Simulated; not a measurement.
**Simulated STM of Co monolayer on Mo(110), started antiferromagnetic**

What would an STM show on Co monolayer on Mo(110), started antiferromagnetic at several biases?

Method: plane-wave DFT, PBE, built-in PAW, in the first sound run; inputs show where later runs differ.

This is a report of a sequence of runs, with most program output left out.

In doubt: warnings of the run leave room for a lower electronic state (step 2), so energies may not be the lowest and differences between runs may mislead.

### 1. Starting point

The cell holds 10 atoms: 8 Mo and 2 Co. Cell: a = 4.455 Å, b = 3.150 Å, c = 25.667 Å, α = 90.0°, β = 90.0°, γ = 90.0°. Vacuum lies along c.

As a file:

```cif
data_structure
_symmetry_space_group_name_H-M 'P 1'
_symmetry_Int_Tables_number 1
_cell_length_a 4.4548
_cell_length_b 3.1500
_cell_length_c 25.6666
_cell_angle_alpha 90.000
_cell_angle_beta 90.000
_cell_angle_gamma 90.000
_cell_volume 360.17
loop_
_atom_site_label
_atom_site_type_symbol
_atom_site_fract_x
_atom_site_fract_y
_atom_site_fract_z
_atom_site_occupancy
Mo1 Mo 0.00000 0.00000 0.33117 1
Mo2 Mo 0.50000 0.50000 0.33117 1
Mo3 Mo 0.00000 0.50000 0.41795 1
Mo4 Mo 0.50000 0.00000 0.41795 1
Mo5 Mo 0.00000 0.00000 0.50473 1
Mo6 Mo 0.50000 0.50000 0.50473 1
Mo7 Mo 0.00000 0.50000 0.59152 1
Mo8 Mo 0.50000 0.00000 0.59152 1
Co9 Co 0.00000 0.00000 0.66883 1
Co10 Co 0.50000 0.50000 0.66883 1
```

### 2. Relaxation

The structure is relaxed first, because levels and dipoles at a surface follow the positions of the outer atoms.

Contents of input.yaml:

```yaml
crystal:
  lattice:
    - [4.4547727215, 0.0, 0.0]
    - [0.0, 3.15, 0.0]
    - [0.0, 0.0, 25.66655784]
  atoms:
    - { symbol: Mo, position: [0.0, 0.0, 0.3311702353] }
    - { symbol: Mo, position: [0.5, 0.5, 0.3311702353] }
    - { symbol: Mo, position: [0.0, 0.5, 0.4179518901] }
    - { symbol: Mo, position: [0.5, 0.0, 0.4179518901] }
    - { symbol: Mo, position: [0.0, 0.0, 0.5047335448] }
    - { symbol: Mo, position: [0.5, 0.5, 0.5047335448] }
    - { symbol: Mo, position: [0.0, 0.5, 0.5915151995] }
    - { symbol: Mo, position: [0.5, 0.0, 0.5915151995] }
    - { symbol: Co, position: [0.0, 0.0, 0.6688297647], spin: 3.0 }
    - { symbol: Co, position: [0.5, 0.5, 0.6688297647], spin: -3.0 }
magnetization:
  spin_polarized: true
kpoints:
  mp_grid: { grid: [6, 9, 1] }
hamiltonian:
  xc: pbe
scf:
  occupations: { method: fermi_dirac, width: 0.1 }
  convergence: { dr2_threshold: 1.0e-08 }
efield:
  axis: 3
  dipole_correction: true
  ramp_position: 0.97
  ramp_width: 0.06
relax:
  f_tol: 0.015
  max_steps: 90
  constraints: [{ sites: [0, 1, 2, 3] }]
output:
  write_potential: true
  write_density: true
  volumetric_format: npy
```

Started as:

```
dft run input.yaml --threads 4 --pin off --max-ram 6144MiB --backend cpu --events-out ev --progress --plain --runs-dir out
```

It took 3.6 min on 4 threads of Intel Xeon Platinum 8488C (Sapphire Rapids), shared host; peak memory 1.6 GiB.

The steps of the relaxation:

```csv
step,energy less that of the first step (eV),largest force component (eV/Å)
1,0.0000,0.8053
2,-0.0956,0.1735
3,-0.1032,0.0444
4,-0.1045,0.0030
```

The run keeps the 4 symmetry operations that it works with, so distortions that break them were not tested.

The atoms that moved most (Å):

```csv
atom,dx,dy,dz,length
Co9,0.000,0.000,-0.095,0.095
Co10,0.000,0.000,-0.095,0.095
Mo8,0.000,0.000,0.035,0.035
Mo7,0.000,0.000,0.035,0.035
Mo6,0.000,0.000,0.014,0.014
Mo5,0.000,0.000,0.014,0.014
```

This step gave:

```yaml
energy_at_zero_smearing: -49895.2668 eV
work_function_upper_face: 4.277 eV
work_function_lower_face: 4.672 eV
dipole_along_the_normal: 0.03057 e·Å
step_between_the_vacuum_levels: -0.3942 eV
```

Site moment by atom:

```csv
atom,site moment (μB)
Mo1,0.05
Mo2,-0.05
Mo3,-0.02
Mo4,0.02
Mo5,0.00
Mo6,0.00
Mo7,-0.02
Mo8,0.02
Co9,1.16
Co10,-1.16
```

The relaxation took 4 steps and lowered the energy by 0.10 eV; the largest force on the free atoms ends at 0.0030 eV/Å.

The work function of the upper face is 4.28 eV.

### 3. Images and spectra

This step: plane-wave DFT, PBE, built-in PAW; Tersoff-Hamann images.

In the Tersoff-Hamann model the current follows the density of the states between the Fermi level and the bias, at the tip's place. That density is a faint tail, so the mesh is dense, empty bands are added and converged tightly, and narrow windows give the spectrum.

Contents of input.yaml:

```yaml
crystal:
  lattice:
    - [4.4547727215, 0.0, 0.0]
    - [0.0, 3.15, 0.0]
    - [0.0, 0.0, 25.66655784]
  atoms:
    - { symbol: Mo, position: [0.0, 0.0, 0.3311702353] }
    - { symbol: Mo, position: [0.5, 0.5, 0.3311702353] }
    - { symbol: Mo, position: [0.0, 0.5, 0.4179518901] }
    - { symbol: Mo, position: [0.5, 0.0, 0.4179518901] }
    - { symbol: Mo, position: [0.0, 0.0, 0.5052798792] }
    - { symbol: Mo, position: [0.5, 0.5, 0.5052799793] }
    - { symbol: Mo, position: [0.0, 0.5, 0.5928788731] }
    - { symbol: Mo, position: [0.5, 0.0, 0.5928789577] }
    - { symbol: Co, position: [0.0, 0.0, 0.6651327802], spin: 3.0 }
    - { symbol: Co, position: [0.5, 0.5, 0.6651328251], spin: -3.0 }
magnetization:
  spin_polarized: true
kpoints:
  mp_grid: { grid: [14, 20, 1] }
hamiltonian:
  xc: pbe
scf:
  occupations: { method: fermi_dirac, width: 0.05 }
  convergence: { dr2_threshold: 1.0e-09 }
  n_extra_bands: 22
efield:
  axis: 3
  dipole_correction: true
  ramp_position: 0.97
  ramp_width: 0.06
output:
  band_densities:
    - { e_range: [-0.2, 0] }
    - { e_range: [-0.7, 0] }
    - { e_range: [-1.5, 0] }
    - { e_range: [0, 0.2] }
    - { e_range: [0, 0.7] }
    - { e_range: [0, 1.5] }
    - { e_range: [-2.0, -1.8] }
    - { e_range: [-1.8, -1.6] }
    - { e_range: [-1.6, -1.4] }
    - { e_range: [-1.4, -1.2] }
    - { e_range: [-1.2, -1.0] }
    - { e_range: [-1.0, -0.8] }
    - { e_range: [-0.8, -0.6] }
    - { e_range: [-0.6, -0.4] }
    - { e_range: [-0.4, -0.2] }
    - { e_range: [0.2, 0.4] }
    - { e_range: [0.4, 0.6] }
    - { e_range: [0.6, 0.8] }
    - { e_range: [0.8, 1.0] }
    - { e_range: [1.0, 1.2] }
    - { e_range: [1.2, 1.4] }
    - { e_range: [1.4, 1.6] }
    - { e_range: [1.6, 1.8] }
    - { e_range: [1.8, 2.0] }
  band_residual_tolerance: 0.0001
  dos: { projected: true, e_range: [-5, 4] }
  write_potential: true
  write_density: true
  volumetric_format: npy
```

The job ended after 8.6 min (4 threads; peak memory 5.6 GiB).

This step gave:

| Item | Value |
| --- | --- |
| energy at zero smearing | -49895.2792 eV |
| work function, upper face | 4.270 eV |
| work function, lower face | 4.612 eV |
| dipole along the normal | 0.02653 e·Å |
| decay constant at -0.2 V | 1.108 Å⁻¹ |
| decay constant at -0.7 V | 1.170 Å⁻¹ |
| decay constant at -1.5 V | 1.204 Å⁻¹ |
| decay constant at +0.2 V | 1.147 Å⁻¹ |
| decay constant at +0.7 V | 1.026 Å⁻¹ |
| decay constant at +1.5 V | 0.9631 Å⁻¹ |
| step between the vacuum levels | -0.3421 eV |

Tip height over the top atom over a1 and a2. Constant current at the density 5.937e-04 e/Å^3, sample bias +0.7 V.

Values in Å, 12 rows by 16 columns, each cell a mean:
```
3.027 3.023 3.015 3.004 2.994 2.986 2.981 2.979 2.978 2.979 2.983 2.989 2.999 3.009 3.019 3.025
3.019 3.016 3.010 3.002 2.994 2.990 2.988 2.987 2.987 2.987 2.988 2.992 2.997 3.006 3.013 3.018
3.007 3.005 3.001 2.998 2.996 2.996 2.998 2.999 3.000 2.999 2.997 2.996 2.997 2.999 3.003 3.006
2.993 2.993 2.993 2.993 2.997 3.002 3.008 3.013 3.014 3.011 3.006 3.000 2.995 2.993 2.993 2.993
2.982 2.982 2.985 2.990 2.998 3.008 3.016 3.022 3.024 3.020 3.013 3.003 2.994 2.988 2.984 2.982
2.976 2.978 2.982 2.989 2.999 3.010 3.020 3.027 3.028 3.024 3.016 3.005 2.994 2.985 2.979 2.977
2.978 2.979 2.983 2.989 2.999 3.009 3.019 3.025 3.027 3.023 3.015 3.004 2.994 2.986 2.981 2.979
2.987 2.987 2.988 2.992 2.997 3.006 3.013 3.018 3.019 3.016 3.010 3.002 2.994 2.990 2.988 2.987
3.000 2.999 2.997 2.996 2.997 2.999 3.003 3.006 3.007 3.005 3.001 2.998 2.996 2.996 2.998 2.999
3.014 3.011 3.006 3.000 2.995 2.993 2.993 2.993 2.993 2.993 2.992 2.993 2.997 3.002 3.008 3.013
3.024 3.020 3.013 3.003 2.994 2.988 2.984 2.982 2.982 2.982 2.985 2.990 2.998 3.008 3.016 3.022
3.028 3.024 3.016 3.005 2.994 2.985 2.979 2.977 2.976 2.978 2.982 2.989 2.999 3.010 3.020 3.027
```
Columns: a1 from 0 to 0.967; rows upwards: a2 from 0 to 0.958.

Tip height over the top atom over a1 and a2. Constant current at the density 5.937e-04 e/Å^3, sample bias +0.7 V, tip polarisation 0.4 along the up spin.

Values in Å, 12 rows by 16 columns, each cell a mean:
```
3.014 3.011 3.005 2.997 2.991 2.987 2.985 2.985 2.985 2.985 2.986 2.989 2.994 3.001 3.008 3.013
3.007 3.005 3.001 2.996 2.993 2.992 2.993 2.994 2.995 2.994 2.992 2.992 2.994 2.998 3.003 3.006
2.996 2.995 2.994 2.994 2.996 3.000 3.005 3.009 3.010 3.007 3.003 2.998 2.995 2.994 2.995 2.996
2.984 2.985 2.987 2.992 3.000 3.009 3.017 3.023 3.024 3.021 3.014 3.004 2.996 2.990 2.986 2.984
2.974 2.977 2.982 2.991 3.002 3.016 3.027 3.034 3.036 3.032 3.022 3.009 2.997 2.986 2.979 2.975
2.970 2.972 2.979 2.990 3.004 3.019 3.031 3.039 3.041 3.036 3.026 3.012 2.997 2.984 2.975 2.970
2.971 2.974 2.980 2.990 3.003 3.017 3.030 3.037 3.039 3.035 3.024 3.011 2.997 2.985 2.976 2.972
2.979 2.980 2.984 2.991 3.001 3.013 3.023 3.029 3.031 3.027 3.018 3.007 2.996 2.988 2.982 2.980
2.990 2.990 2.991 2.993 2.998 3.005 3.011 3.016 3.017 3.014 3.008 3.001 2.995 2.992 2.990 2.990
3.002 3.000 2.998 2.995 2.994 2.996 2.999 3.001 3.002 3.000 2.998 2.995 2.994 2.996 2.999 3.001
3.011 3.008 3.003 2.997 2.992 2.989 2.989 2.989 2.989 2.989 2.988 2.990 2.994 3.000 3.006 3.010
3.015 3.012 3.005 2.998 2.991 2.986 2.983 2.983 2.983 2.983 2.984 2.988 2.994 3.001 3.009 3.014
```
Columns: a1 from 0 to 0.967; rows upwards: a2 from 0 to 0.958.

Tip height over the top atom over a1 and a2. Constant current at the density 2.809e-05 e/Å^3, sample bias +0.7 V, tip polarisation 0.4 along the up spin.

Values in Å, 12 rows by 16 columns, each cell a mean:
```
4.497 4.498 4.498 4.499 4.500 4.500 4.501 4.501 4.501 4.501 4.500 4.500 4.499 4.499 4.498 4.497
4.496 4.497 4.498 4.499 4.500 4.501 4.502 4.502 4.502 4.502 4.501 4.500 4.500 4.498 4.498 4.497
4.496 4.496 4.497 4.499 4.501 4.502 4.503 4.504 4.505 4.504 4.503 4.501 4.500 4.498 4.497 4.496
4.495 4.495 4.497 4.499 4.501 4.503 4.505 4.505 4.506 4.505 4.504 4.502 4.500 4.498 4.496 4.495
4.493 4.494 4.496 4.498 4.501 4.504 4.506 4.507 4.507 4.507 4.505 4.503 4.500 4.497 4.495 4.494
4.493 4.493 4.495 4.498 4.501 4.504 4.507 4.508 4.508 4.507 4.506 4.503 4.499 4.497 4.494 4.493
4.493 4.494 4.495 4.498 4.501 4.504 4.506 4.507 4.507 4.507 4.506 4.503 4.500 4.497 4.494 4.493
4.494 4.495 4.496 4.498 4.501 4.504 4.505 4.507 4.507 4.506 4.505 4.502 4.500 4.497 4.495 4.494
4.495 4.496 4.497 4.499 4.501 4.503 4.504 4.505 4.505 4.505 4.503 4.502 4.500 4.498 4.496 4.495
4.496 4.497 4.498 4.499 4.500 4.501 4.503 4.503 4.504 4.503 4.502 4.501 4.500 4.498 4.497 4.496
4.497 4.498 4.498 4.499 4.500 4.500 4.501 4.502 4.502 4.502 4.501 4.500 4.499 4.499 4.498 4.497
4.497 4.498 4.498 4.499 4.500 4.500 4.501 4.501 4.501 4.501 4.500 4.500 4.499 4.499 4.498 4.498
```
Columns: a1 from 0 to 0.967; rows upwards: a2 from 0 to 0.958.

Tip height over the top atom over a1 and a2. Constant current at the density 6.182e-05 e/Å^3, sample bias -0.2 V, tip polarisation 0.4 along the up spin.

Values in Å, 12 rows by 16 columns, each cell a mean:
```
3.038 3.034 3.025 3.012 2.998 2.983 2.971 2.963 2.961 2.966 2.976 2.990 3.004 3.018 3.029 3.036
3.030 3.026 3.019 3.009 2.998 2.987 2.977 2.972 2.970 2.974 2.981 2.991 3.003 3.014 3.023 3.029
3.017 3.015 3.010 3.004 2.998 2.992 2.987 2.984 2.983 2.985 2.989 2.995 3.001 3.007 3.013 3.016
3.003 3.001 3.000 2.999 2.999 2.998 2.998 2.997 2.997 2.997 2.998 2.999 2.999 3.000 3.001 3.002
2.989 2.990 2.992 2.995 2.999 3.003 3.005 3.007 3.007 3.006 3.004 3.001 2.998 2.994 2.991 2.990
2.983 2.984 2.988 2.993 3.000 3.005 3.009 3.011 3.011 3.010 3.008 3.003 2.996 2.991 2.986 2.983
2.985 2.987 2.989 2.994 3.000 3.004 3.008 3.010 3.010 3.009 3.006 3.002 2.997 2.992 2.988 2.986
2.995 2.995 2.996 2.997 2.999 3.001 3.002 3.002 3.002 3.002 3.001 3.000 2.998 2.997 2.995 2.995
3.010 3.008 3.005 3.002 2.999 2.995 2.993 2.991 2.990 2.991 2.994 2.997 3.000 3.004 3.007 3.009
3.024 3.021 3.015 3.007 2.998 2.989 2.982 2.978 2.977 2.979 2.985 2.993 3.002 3.011 3.018 3.023
3.035 3.031 3.022 3.011 2.998 2.984 2.974 2.967 2.965 2.969 2.978 2.990 3.004 3.017 3.027 3.033
3.039 3.035 3.026 3.013 2.997 2.982 2.970 2.961 2.960 2.964 2.975 2.989 3.005 3.019 3.031 3.038
```
Columns: a1 from 0 to 0.967; rows upwards: a2 from 0 to 0.958.

Density over a1 and a2. Constant height 4.5 Å over the top atom, sample bias -1.5 V, tip polarisation 0.4 along the up spin.

Ten even steps from '_' (1.09 × 1e-5 e/Å³) to '@' (1.34 × 1e-5 e/Å³):
```
@@@@@@@@%%####**++==--::::..........::::--==++**####%%@@@@@@
@@@@@@@@%%####**++==--::::..........::::--==++**####%%@@@@@@
@@@@@@@@%%####**++==--::..............::--==++**####%%@@@@@@
@@@@@@@@%%##****++==--::......__......::--==++****##%%@@@@@@
@@@@@@%%%%##**++++==--::....______....::--==++++**##%%%%@@@@
@@@@@@%%%%##**++==----::....______....::----==++**##%%%%@@@@
@@@@@@%%%%##**++==--::::..__________..::::--==++**##%%%%@@@@
@@@@@@%%####**++==--::....__________....::--==++**####%%@@@@
@@@@%%%%####**++==--::....__________....::--==++**####%%%%@@
@@@@%%%%####**++==--::....__________....::--==++**####%%%%@@
@@@@%%%%####**++==--::....__________....::--==++**####%%%%@@
@@@@%%%%##****++==--::..______________..::--==++****##%%%%@@
@@@@%%%%####**++==--::....__________....::--==++**####%%%%@@
@@@@%%%%####**++==--::....__________....::--==++**####%%%%@@
@@@@%%%%####**++==--::....__________....::--==++**####%%%%@@
@@@@@@%%####**++==--::....__________....::--==++**####%%@@@@
@@@@@@%%%%##**++==--::::..__________..::::--==++**##%%%%@@@@
@@@@@@%%%%##**++==----::....______....::----==++**##%%%%@@@@
@@@@@@%%%%##**++++==--::....______....::--==++++**##%%%%@@@@
@@@@@@@@%%##****++==--::......__......::--==++****##%%@@@@@@
@@@@@@@@%%####**++==--::..............::--==++**####%%@@@@@@
@@@@@@@@%%####**++==--::::..........::::--==++**####%%@@@@@@
@@@@@@@@%%####**++==--::::..........::::--==++**####%%@@@@@@
@@@@@@@@%%####**++==--::::..........::::--==++**####%%@@@@@@
```
Columns: a1 from 0 to 0.967; rows upwards: a2 from 0 to 0.958.

Local density of states 4 A over the top atom against energy, zero at the Fermi level; values in e/(Å³ eV):

```csv
energy (eV),mean over the cell,over the first top atom,over the second top atom,over Co (atom 9),over Mo (atom 7)
-1.90,9.0e-6,9.1e-6,9.1e-6,9.1e-6,9.0e-6
-1.70,2.3e-5,2.3e-5,2.3e-5,2.3e-5,2.3e-5
-1.50,1.8e-5,1.7e-5,1.7e-5,1.7e-5,1.8e-5
-1.30,1.6e-5,1.5e-5,1.5e-5,1.5e-5,1.7e-5
-1.10,2.0e-5,1.9e-5,1.9e-5,1.9e-5,2.0e-5
-0.90,2.0e-5,2.0e-5,2.0e-5,2.0e-5,2.0e-5
-0.70,3.6e-5,3.6e-5,3.6e-5,3.6e-5,3.5e-5
-0.50,3.6e-5,3.6e-5,3.6e-5,3.6e-5,3.6e-5
-0.30,3.6e-5,3.7e-5,3.7e-5,3.7e-5,3.5e-5
-0.10,3.5e-5,3.5e-5,3.5e-5,3.5e-5,3.4e-5
0.10,4.1e-5,4.2e-5,4.2e-5,4.2e-5,4.0e-5
0.30,1.0e-4,1.0e-4,1.0e-4,1.0e-4,1.0e-4
0.50,1.1e-4,1.1e-4,1.1e-4,1.1e-4,1.1e-4
0.70,2.3e-4,2.3e-4,2.3e-4,2.3e-4,2.3e-4
0.90,1.7e-4,1.7e-4,1.7e-4,1.7e-4,1.6e-4
1.10,1.3e-4,1.4e-4,1.4e-4,1.4e-4,1.3e-4
1.30,1.6e-4,1.6e-4,1.6e-4,1.6e-4,1.5e-4
1.50,3.0e-4,3.0e-4,3.0e-4,3.0e-4,3.0e-4
1.70,2.2e-4,2.2e-4,2.2e-4,2.2e-4,2.2e-4
1.90,2.7e-4,2.7e-4,2.7e-4,2.7e-4,2.7e-4
```

The spin polarisation of the vacuum states at 4 A by energy, zero at the Fermi level:

```csv
energy (eV),mean over the cell,over the first top atom,over the second top atom,over Co (atom 9),over Mo (atom 7)
-1.90,8.6e-7,0.154,-0.154,0.154,0.0806
-1.70,4.9e-7,0.131,-0.131,0.131,0.156
-1.50,8.8e-8,0.0796,-0.0796,0.0796,0.110
-1.30,-2.7e-7,-0.0799,0.0799,-0.0799,-0.222
-1.10,-2.9e-6,0.130,-0.130,0.130,-0.00301
-0.90,-2.2e-6,0.303,-0.303,0.303,0.203
-0.70,7.6e-7,0.538,-0.538,0.538,0.414
-0.50,1.1e-6,0.491,-0.491,0.491,0.438
-0.30,-1.3e-6,0.337,-0.337,0.337,0.327
-0.10,-4.0e-6,0.0696,-0.0696,0.0696,0.0503
0.10,-2.6e-6,0.0873,-0.0873,0.0873,0.106
0.30,-1.7e-6,-0.0399,0.0399,-0.0399,0.00842
0.50,3.5e-7,-0.0470,0.0470,-0.0470,-0.0369
0.70,2.3e-6,-0.0737,0.0737,-0.0737,-0.0820
0.90,2.7e-6,-0.127,0.127,-0.127,-0.118
1.10,7.0e-7,-0.148,0.148,-0.148,-0.159
1.30,2.1e-6,-0.0181,0.0181,-0.0181,-0.0276
1.50,-1.7e-6,0.0119,-0.0119,0.0119,-5.6e-4
1.70,-4.2e-6,-0.0205,0.0205,-0.0205,-0.0330
1.90,-2.0e-8,0.00346,-0.00346,0.00346,-0.0124
```

States from 0 to 1.5 eV. Table of planar mean of the window's density by height over the top atom:

```csv
height over the top atom (Å),planar mean of the window's density (e/Å³)
1.50,0.0192
1.75,0.0129
2.00,0.00845
2.25,0.00545
2.50,0.00349
2.75,0.00222
3.00,0.00140
3.25,8.8e-4
3.50,5.5e-4
3.75,3.4e-4
4.00,2.1e-4
4.25,1.3e-4
4.50,8.0e-5
4.75,4.9e-5
5.00,3.0e-5
5.25,1.8e-5
5.50,1.1e-5
5.75,6.8e-6
6.00,4.2e-6
6.25,2.6e-6
6.50,1.6e-6
6.75,9.6e-7
7.00,5.9e-7
```

Projected DOS per atom over height of the atomic layer and energy from the Fermi level. Layers: Mo2 Mo2 Mo2 Mo2 Co2 from below.

Ten even steps from '0' (0.17 states/eV) to '9' (3.24 states/eV), each cell a mean:
```
11110
22210
34440
45450
54450
44431
34333
32223
31124
21017
31119
31115
52328
43329
33327
43335
45444
13331
34341
34351
13330
02330
```
Columns: height of the atomic layer (Å) from 8.5 to 17.1 (not evenly spaced); rows upwards: energy from the Fermi level (eV) from -4.97 to 3.43.

Spin density in the ca plane at fractional y = 0.000, with atoms of Mo and Co within 0.2 Å of it.

Values in e/Å³, 7 rows by 16 columns, each cell a mean:
```
0.0 0.0 0.0 0.0 0.0 0.0 0.0 0.0 0.3 0.6 0.0 0.0 0.0 0.0 0.0 0.0
0.0 0.0 0.0 0.0 0.0 0.0 0.0 0.0 0.0 0.0 0.0 0.0 0.0 0.0 0.0 0.0
0.0 0.0 0.0 0.0 0.0 0.0 0.0 0.0 0.0 0.0 0.0 0.0 0.0 0.0 0.0 0.0
0.0 0.0 0.0 0.0 0.0 0.0 0.0 0.0 0.0 0.0 0.0 0.0 0.0 0.0 0.0 0.0
0.0 0.0 0.0 0.0 0.0 0.0 0.0 0.0 0.0 0.0 0.0 0.0 0.0 0.0 0.0 0.0
0.0 0.0 0.0 0.0 0.0 0.0 0.0 0.0 0.0 0.0 0.0 0.0 0.0 0.0 0.0 0.0
0.0 0.0 0.0 0.0 0.0 0.0 0.0 0.0 0.5 1.2 0.0 0.0 0.0 0.0 0.0 0.0
```
Columns run along c (16.0 Å, from fractional 0.32 to 0.94 of the cell), rows up along a (4.5 Å). Atoms in or near the plane, at fractional coordinates: Mo at (0.33, 0.00), Mo at (0.42, 0.50), Mo at (0.51, 0.00), Mo at (0.59, 0.50), Co at (0.67, 0.00).

(Continued in part 2 of 2.)

[Logs are printed without paths, hosts, clocks, repeated set-up lines and the standing remarks that a program may print on its own settings, such as how far it seeks lower states.]

[Hosts, paths, dates, database ids (printed as entryN), source tags and the programs' standing remarks are cut or masked in the printed files.]
